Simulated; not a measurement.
# Tl2PtC2 (built on the sites of a database entry of Na2PdC2): cost and accuracy of phonon frequencies, part 3 of 3

Which level is worth its cost for the vibrations of Tl2PtC2 (built on the sites of a database entry of Na2PdC2)?

DFT PBEsol, scalar-relativistic, plane waves, PAW (the session's first sound run).

So far, highest optical mode at the zone centre (no LO-TO term) (cm⁻¹): step 5 (phonons at this level, cutoff 420 eV, task phonons by …, PBEsol, PAW) 1812; step 7 (LDA, PAW, cell volume -4.3 %) 1838; step 9 (PBE, PAW, cell volume +8.4 %) 1804.

The structure was built from a prototype and need not be the compound's stable phase.

### 11. Phonons at this level, cutoff 500 eV, task phonons by linear response

Level of this step: DFT r2SCAN, scalar-relativistic, plane waves, PAW.

Phonons at this level's own cell.

The input, input.yaml:

```yaml
crystal:
  lattice:
    - [5.0090174285, -3.4644e-06, 0.0]
    - [-2.504505714, 4.3379380733, 0.0]
    - [0.0, 0.0, 5.2137054113]
  atoms:
    - { symbol: Tl, position: [0.3333333333, 0.6666666667, 0.7871579618] }
    - { symbol: Tl, position: [0.6666666667, 0.3333333333, 0.2128420382] }
    - { symbol: Pt, position: [0.0, 0.0, 0.0] }
    - { symbol: C, position: [0.0, 0.0, 0.6209667746] }
    - { symbol: C, position: [0.0, 0.0, 0.3790332254] }
kpoints:
  mp_grid: { grid: [9, 9, 8] }
hamiltonian:
  xc: r2scan
scf:
  occupations: { method: methfessel_paxton, width: 0.2 }
output:
  eigenvalues: true
phonons:
  method: dfpt
```

Launch:

```sh
$ dft run input.yaml --threads 8 --pin off --max-ram 14336MiB --backend cpu --events-out ev --progress --plain --runs-dir out
```

Numbers of over 12 decimals in the logs are rounded to 6 here.

What it wrote:

```text
[...]
Crystal: 5 atoms, lattice volume = 113.288 Å³
Basis set: ecut = 500 eV, 2845 PW (Γ), exchange–correlation on 200×200×200 points (125 copies of the dense FFT grid, shifted against one another)
Bands: 32, of which v1, the nominal top of the filled ones, is band 26 counted from 1 (25 counted from 0)
Symmetry: 12 space group operations
k-points: 185 of 648 (irreducible under 2 space group operations, time reversal used)
[...]
k-point 1: bands = [... 22 lower, 5.4318, 5.7364, 5.7364, 7.7930, 11.0360, 11.5266, 11.5266, 12.5835, ... 2 higher]
  k-point 2: bands = [... 22 lower, 5.4862, 6.5105, 6.5105, 8.1678, 10.8012, 11.0611, 11.0611, 12.4678, ... 2 higher]
  k-point 184: bands = [... 22 lower, 5.8748, 6.4177, 7.4763, 7.5920, 8.7802, 9.4627, 11.7606, 11.8517, ... 2 higher]
[...]
ASR residual: 1.790e-3 → 0.000e0 eV/Å²; symmetrization residual: 2.384e-4 eV/Å²
  ASR residual per site (eV/Å²): 3.09e-5 3.09e-5 4.31e-5 1.79e-3 1.79e-3
[...]
[key lines of the parts left out:]
SCF converged after 13 iterations
Free energy (F): -35955.298233 eV
Fermi energy:    8.485908 eV
```

Elapsed: 4.7 min, on 8 threads of Arm Neoverse V2, shared host; peak memory 4.2 GiB.

The highest optical mode at the zone centre (no LO-TO term) is 1851.5 cm⁻¹, +39.5 cm⁻¹ against the base run, at a volume +4.2 % from the base. Acoustic zeros apart, the lowest mode solved is imaginary, 11.5i cm⁻¹, so the energy falls along it.

### 12. Relaxation at the next level, cutoff 500 eV, level r2SCAN+rVV10, PAW

The meta-GGA r2SCAN uses the kinetic energy density and often gives cells nearer experiment than a GGA. The rVV10 kernel adds long-range dispersion to the meta-GGA, which matters where layers or molecules are weakly bound. The cell is relaxed at this level first, starting from the base cell; the level goes from PBEsol, PAW to r2SCAN+rVV10, PAW, with a cutoff of 500 eV. More than one thing changes, so a shift can't be laid on one alone.

This step: DFT r2SCAN+rVV10, scalar-relativistic, plane waves, PAW.

The input, input.yaml:

```yaml
crystal:
  lattice:
    - [4.9100872428, -3.396e-06, 0.0]
    - [-2.4550406804, 4.2522619851, 0.0]
    - [0.0, 0.0, 5.2084405748]
  atoms:
    - { symbol: Tl, position: [0.3333333333, 0.6666666667, 0.7956906155] }
    - { symbol: Tl, position: [0.6666666667, 0.3333333333, 0.2043093845] }
    - { symbol: Pt, position: [0.0, 0.0, 0.0] }
    - { symbol: C, position: [0.0, 0.0, 0.6218750287] }
    - { symbol: C, position: [0.0, 0.0, 0.3781249713] }
kpoints:
  mp_grid: { grid: [9, 9, 8] }
hamiltonian:
  xc: r2scan
  dispersion: rvv10
scf:
  occupations: { method: methfessel_paxton, width: 0.2 }
output:
  forces: true
  stress: true
  eigenvalues: true
relax:
  adjacent_minimum: "off"
  f_tol: 0.001
  max_steps: 60
  cell: { stress_tol: 0.01 }
```

What it wrote:

```text
[...]
Crystal: 5 atoms, lattice volume = 108.747 Å³
Basis set: ecut = 500 eV, 2761 PW (Γ), exchange–correlation on 180×180×180 points (64 copies of the dense FFT grid, shifted against one another)
Bands: 32, of which v1, the nominal top of the filled ones, is band 26 counted from 1 (25 counted from 0)
Symmetry: 12 space group operations
[...]
k-points: 81 of 648
[...]
cell:  # Å, volume = 109.9321 Å³
    - [4.936393, -3.4141812356352528e-6, -2.6017949386647854e-18]
    - [-2.468194, 4.275044, 2.6017956312896314e-18]
    - [-2.75988760371031e-18, 1.5934252444202234e-18, 5.209241]
  atoms:
    - { symbol: Tl, position: [0.333333, 0.666667, 0.784950] }
    - { symbol: Tl, position: [0.666667, 0.333333, 0.215050] }
    - { symbol: Pt, position: [0, 0, 0] }
    - { symbol: C, position: [0, 0, 0.621047] }
    - { symbol: C, position: [0, 0, 0.378953] }
[key lines of the parts left out:]
SCF converged after 6 iterations
Free energy (F): -35945.304967 eV
Fermi energy:    8.815561 eV
P = ⅓ Tr σ = 0.0010 GPa (0.010 kbar)
```

The job ended after 26 s (8 threads; peak memory 1.1 GiB; 3.3 min of CPU time).

Step by step:

```tsv
step	energy less that of the first step (eV)	largest force component (eV/Å)	pressure (GPa)	volume (Å³)
1	0.0000	0.7543	0.40	108.75
2	-0.0115	0.0611	-0.19	110.26
3	-0.0117	0.0094	0.00	109.92
4	-0.0117	0.0030	0.00	109.93
5	-0.0117	0.0001	0.00	109.93
6*	-0.0118	0.0001	0.00	109.93
```

Relaxation steps marked * repeat the geometry before them on a plane-wave basis chosen anew for their cell, so energy and pressure can jump there.

Forces are held to the 12 operations that the run works with; a distortion that breaks them can't arise in this run.

```tsv
conventional cell, symmetrised	before	after	change
a (Å)	4.910	4.936	+0.5 %
b (Å)	4.910	4.936	+0.5 %
c (Å)	5.208	5.209	+0.0 %
volume (Å³/atom)	21.75	21.99	+1.1 %
```

The atoms that moved most (Å, as changes of fractional coordinates times the final cell):

```tsv
atom	dx	dy	dz	length
Tl2	0.000	0.000	0.056	0.056
Tl1	0.000	0.000	-0.056	0.056
```

Final coordinates:

```xyz
5
Lattice="4.9364 0.0000 0.0000 -2.4682 4.2750 0.0000 0.0000 0.0000 5.2092" Properties=species:S:1:pos:R:3 pbc="T T T"
Tl    0.0000    2.8500    4.0890
Tl    2.4682    1.4250    1.1202
Pt    0.0000    0.0000    0.0000
C     0.0000    0.0000    3.2352
C     0.0000    0.0000    1.9741
```

The volume is 21.99 Å³/atom, +1.1 % against the base level.

### 13. Phonons at this level, cutoff 500 eV, task phonons by finite displacements

Phonons at this level's own cell. They come from finite displacements.

input.yaml, the sections that differ from step 12:

```yaml
crystal:
  lattice:
    - [4.9363931692, -3.4142e-06, 0.0]
    - [-2.4681936278, 4.2750435947, 0.0]
    - [0.0, 0.0, 5.2092407638]
  atoms:
    - { symbol: Tl, position: [0.3333333333, 0.6666666667, 0.7849498987] }
    - { symbol: Tl, position: [0.6666666667, 0.3333333333, 0.2150501013] }
    - { symbol: Pt, position: [0.0, 0.0, 0.0] }
    - { symbol: C, position: [0.0, 0.0, 0.6210465385] }
    - { symbol: C, position: [0.0, 0.0, 0.3789534615] }
output:
  eigenvalues: true
phonons:
  method: fd
  supercell: [1, 1, 1]
# kpoints, hamiltonian, scf: as in step 12
# relax: removed
```

What it wrote:

```text
[...]
Crystal: 5 atoms, lattice volume = 109.932 Å³
Basis set: ecut = 500 eV, 2761 PW (Γ), exchange–correlation on 225×225×225 points (125 copies of the dense FFT grid, shifted against one another)
Bands: 32, of which v1, the nominal top of the filled ones, is band 26 counted from 1 (25 counted from 0)
Symmetry: 12 space group operations
k-points: 81 of 648
[...]
rVV10 density: all electrons in the spheres
[...]
largest difference from the sums on the solved wave vectors: F 9.46e-1 eV, S 1.28e-3 and C_V 3.35e-4 eV/K
  zero-point energy: 0.264800 eV/cell   skipped modes (ω ≤ 0): 45, of them read as no rigid motion or as one in doubt: 42 (1.074e-1 modes/cell left out, lowest -7.11 cm⁻¹)   left out of the sums: 7.23e-3 of the cell's modes: C_V's classical limit lies that fraction below 3 k_B per atom; for a crystal, a wire or a layer, F and S can be off by more, and a phonons.interpolated_qmesh denser along its periods is the remedy for the sampling
[key lines of the parts left out:]
SCF converged after 2 iterations
Free energy (F): -35945.304968 eV
Fermi energy:    8.815560 eV
```

It took 87 s on 8 threads; peak memory 1.6 GiB; 11 min of CPU time.

The highest optical mode at the zone centre (no LO-TO term) is 1855.9 cm⁻¹, +44.0 cm⁻¹ against the base run, at a volume +1.1 % from the base. Acoustic zeros apart, the lowest mode solved is slightly imaginary, 6.8i cm⁻¹, too near zero to call.

### 14. Relaxation at the next level, cutoff 1142.88 eV, level PBE, NC

PBE is the common GGA; it tends to give cells a little large. Norm-conserving potentials are used, which need a higher cutoff. The cell is relaxed at this level first, starting from the base cell; the level goes from PBEsol, PAW to PBE, NC, with a cutoff of 1143 eV. More than one thing changes, so a shift can't be laid on one alone.

This step: DFT PBE, scalar-relativistic, plane waves, norm-conserving pseudopotentials.

The input, input.yaml:

```yaml
crystal:
  lattice:
    - [4.9100872428, -3.396e-06, 0.0]
    - [-2.4550406804, 4.2522619851, 0.0]
    - [0.0, 0.0, 5.2084405748]
  atoms:
    - { symbol: Tl, position: [0.3333333333, 0.6666666667, 0.7956906155] }
    - { symbol: Tl, position: [0.6666666667, 0.3333333333, 0.2043093845] }
    - { symbol: Pt, position: [0.0, 0.0, 0.0] }
    - { symbol: C, position: [0.0, 0.0, 0.6218750287] }
    - { symbol: C, position: [0.0, 0.0, 0.3781249713] }
kpoints:
  mp_grid: { grid: [9, 9, 8] }
hamiltonian:
  xc: pbe
  pseudopotentials: { kind: nc }
scf:
  occupations: { method: methfessel_paxton, width: 0.2 }
output:
  forces: true
  stress: true
  eigenvalues: true
relax:
  adjacent_minimum: "off"
  f_tol: 0.001
  max_steps: 60
  cell: { stress_tol: 0.01 }
```

What it wrote:

```text
[...]
Crystal: 5 atoms, lattice volume = 108.747 Å³
Basis set: ecut = 1142.878222 eV, 9527 PW (Γ), exchange–correlation on 120×120×120 points (8 copies of the dense FFT grid, shifted against one another)
Bands: 32, of which v1, the nominal top of the filled ones, is band 26 counted from 1 (25 counted from 0)
Symmetry: 12 space group operations
[...]
k-points: 81 of 648
[...]
cell:  # Å, volume = 117.9145 Å³
    - [5.099703, -3.527131888346066e-6, -2.0671306592032543e-17]
    - [-2.549848, 4.416474, 2.0671312094949103e-17]
    - [-2.192735559902487e-17, 1.2659791619011388e-17, 5.235361]
  atoms:
    - { symbol: Tl, position: [0.333333, 0.666667, 0.788636] }
    - { symbol: Tl, position: [0.666667, 0.333333, 0.211364] }
    - { symbol: Pt, position: [0, 0, 0] }
    - { symbol: C, position: [0, 0, 0.621301] }
    - { symbol: C, position: [0, 0, 0.378699] }
[key lines of the parts left out:]
SCF converged after 10 iterations
Free energy (F): -7867.070559 eV
Fermi energy:    8.216201 eV
P = ⅓ Tr σ = -0.0001 GPa (-0.001 kbar)
```

Run time: 2 min. Hardware: 8 threads; peak memory 1.6 GiB; 16 min of CPU time.

The volume is 23.58 Å³/atom, +8.4 % against the base level.

### 15. Phonons at this level, cutoff 1142.88 eV, task phonons by linear response

Phonons at this level's own cell.

input.yaml, the sections that differ from step 14:

```yaml
crystal:
  lattice:
    - [5.099702845, -3.5271e-06, 0.0]
    - [-2.5498483679, 4.4164739791, 0.0]
    - [0.0, 0.0, 5.2353614611]
  atoms:
    - { symbol: Tl, position: [0.3333333333, 0.6666666667, 0.7886355778] }
    - { symbol: Tl, position: [0.6666666667, 0.3333333333, 0.2113644222] }
    - { symbol: Pt, position: [0.0, 0.0, 0.0] }
    - { symbol: C, position: [0.0, 0.0, 0.6213007732] }
    - { symbol: C, position: [0.0, 0.0, 0.3786992268] }
output:
  eigenvalues: true
phonons:
  method: dfpt
# kpoints, hamiltonian, scf: as in step 14
# relax: removed
```

What it wrote:

```text
[...]
Crystal: 5 atoms, lattice volume = 117.914 Å³
Basis set: ecut = 1142.878222 eV, 10295 PW (Γ), exchange–correlation on 120×120×120 points (8 copies of the dense FFT grid, shifted against one another)
Bands: 32, of which v1, the nominal top of the filled ones, is band 26 counted from 1 (25 counted from 0)
Symmetry: 12 space group operations
k-points: 185 of 648 (irreducible under 2 space group operations, time reversal used)
[...]
k-point 1: bands = [... 22 lower, 5.5276, 5.8021, 5.8021, 7.6362, 10.6132, 11.0525, 11.0525, 12.0479, ... 2 higher]
  k-point 2: bands = [... 22 lower, 5.5868, 6.5245, 6.5245, 7.9492, 10.4088, 10.6630, 10.6630, 11.9177, ... 2 higher]
  k-point 184: bands = [... 22 lower, 5.9506, 6.3941, 7.4334, 7.5578, 8.5559, 9.1911, 11.3111, 11.3851, ... 2 higher]
[...]
ASR residual: 2.406e-4 → 0.000e0 eV/Å²; symmetrization residual: 2.314e-4 eV/Å²
  ASR residual per site (eV/Å²): 9.80e-5 9.80e-5 2.41e-4 1.74e-5 1.74e-5
[...]
[key lines of the parts left out:]
SCF converged after 15 iterations
Free energy (F): -7867.070559 eV
Fermi energy:    8.216201 eV
```

It took 5 min on 8 threads; peak memory 8.4 GiB; 39 min of CPU time.

The highest optical mode at the zone centre (no LO-TO term) is 1807.5 cm⁻¹, -4.4 cm⁻¹ against the base run, at a volume +8.4 % from the base. Acoustic zeros apart, the lowest mode solved is slightly imaginary, 9.4i cm⁻¹, too near zero to call.

### 16. Side by side

Times are for 8 threads of Arm Neoverse V2, shared host. The series side by side:

```tsv
no.	level	highest optical mode at the zone centre (no LO-TO term) (cm⁻¹)	volume per atom (Å³)	lowest optical zone-centre mode (cm⁻¹)	time	memory (GiB)
1	PBEsol, PAW	1812	21.75	11.46	52 s	2.2
2	LDA, PAW	1838	20.81	16.48	51 s	2.1
3	PBE, PAW	1804	23.57	-9.54	54 s	2.3
4	r2SCAN, PAW	1851	22.66	-11.48	4.7 min	4.2
5	r2SCAN+rVV10, PAW	1856	21.99	-6.83	87 s	1.6
6	PBE, NC	1808	23.58	-9.39	5 min	8.4
```

### 17. The ladder

All rungs together, with their cost.

Cost is the CPU time of the rung's last relaxation and its phonon run, which differ in method or in what they compute, so the costs are not like for like. Ladder, by row:

```tsv
level	volume (Å³/atom)	gap on mesh (eV)	highest optical mode at Γ (cm⁻¹)	lowest solved mode, acoustic zeros apart (cm⁻¹)	highest frequency (cm⁻¹)	zero-point energy (eV/cell)	mean ε∞	core-minutes
PBEsol, PAW	21.75	0	1812	11.5	–	–	–	7.2
LDA, PAW	20.8	0	1838	16.5	–	–	–	7.9
PBE, PAW	23.57	0	1804	-9.5	–	–	–	8.6
r2SCAN, PAW	22.66	0	1852	-11.5	–	–	–	40
r2SCAN+rVV10, PAW	21.99	0	1856	-6.8	–	–	–	14.6
PBE, NC	23.58	0	1808	-9.4	–	–	–	54.9
```

### 18. Results

```json
{
 "highest optical mode at the zone centre (no LO-TO term), PBEsol, PAW": "1812 cm⁻¹",
 "highest optical mode at the zone centre (no LO-TO term), LDA, PAW": "1838 cm⁻¹",
 "highest optical mode at the zone centre (no LO-TO term), PBE, PAW": "1804 cm⁻¹",
 "highest optical mode at the zone centre (no LO-TO term), r2SCAN, PAW": "1851 cm⁻¹",
 "highest optical mode at the zone centre (no LO-TO term), r2SCAN+rVV10, PAW": "1856 cm⁻¹",
 "highest optical mode at the zone centre (no LO-TO term), PBE, NC": "1808 cm⁻¹"
}
```

In words: Across the rungs the highest optical mode at the zone centre (no LO-TO term) spans 1804 cm⁻¹ (PBE, PAW) to 1856 cm⁻¹ (r2SCAN+rVV10, PAW), a spread of 2.8 % of the base value, while the cell spans 20.81 (LDA, PAW) to 23.58 Å³/atom (PBE, NC). Whether the structure is stable hangs on the level: modes beyond 10i cm⁻¹ appear under r2SCAN, PAW alone. The phonon runs cost from 6.1 min (LDA, PAW) to 39 min (PBE, NC) of CPU time. The rungs differ in method, mesh or in what they compute (field response, Raman tensors), so these times are not like for like. The lowest optical mode at Γ spans -11 cm⁻¹ (r2SCAN, PAW) to 16 cm⁻¹ (LDA, PAW) (negative means imaginary). With no gap, or one that is small against the smearing, the frequencies hang on the k mesh and the smearing, most of all near Kohn anomalies. An optical mode within 15 cm⁻¹ of zero is at the mercy of small errors in the force constants, and even its sign is uncertain. Spin-orbit coupling is left out, which can matter for the heavy elements here. The starting cell was built on a prototype and not taken from a measurement, so the phase need not exist. These are harmonic frequencies at zero temperature: anharmonic shifts, linewidths and thermal expansion are left out.

[Logs are printed without paths, hosts, clocks, repeated set-up lines and the standing remarks that a program may print on its own settings, such as how far it seeks lower states.]

[Hosts, paths, dates, database ids (printed as entryN), source tags and the programs' standing remarks are cut or masked in the printed files.]
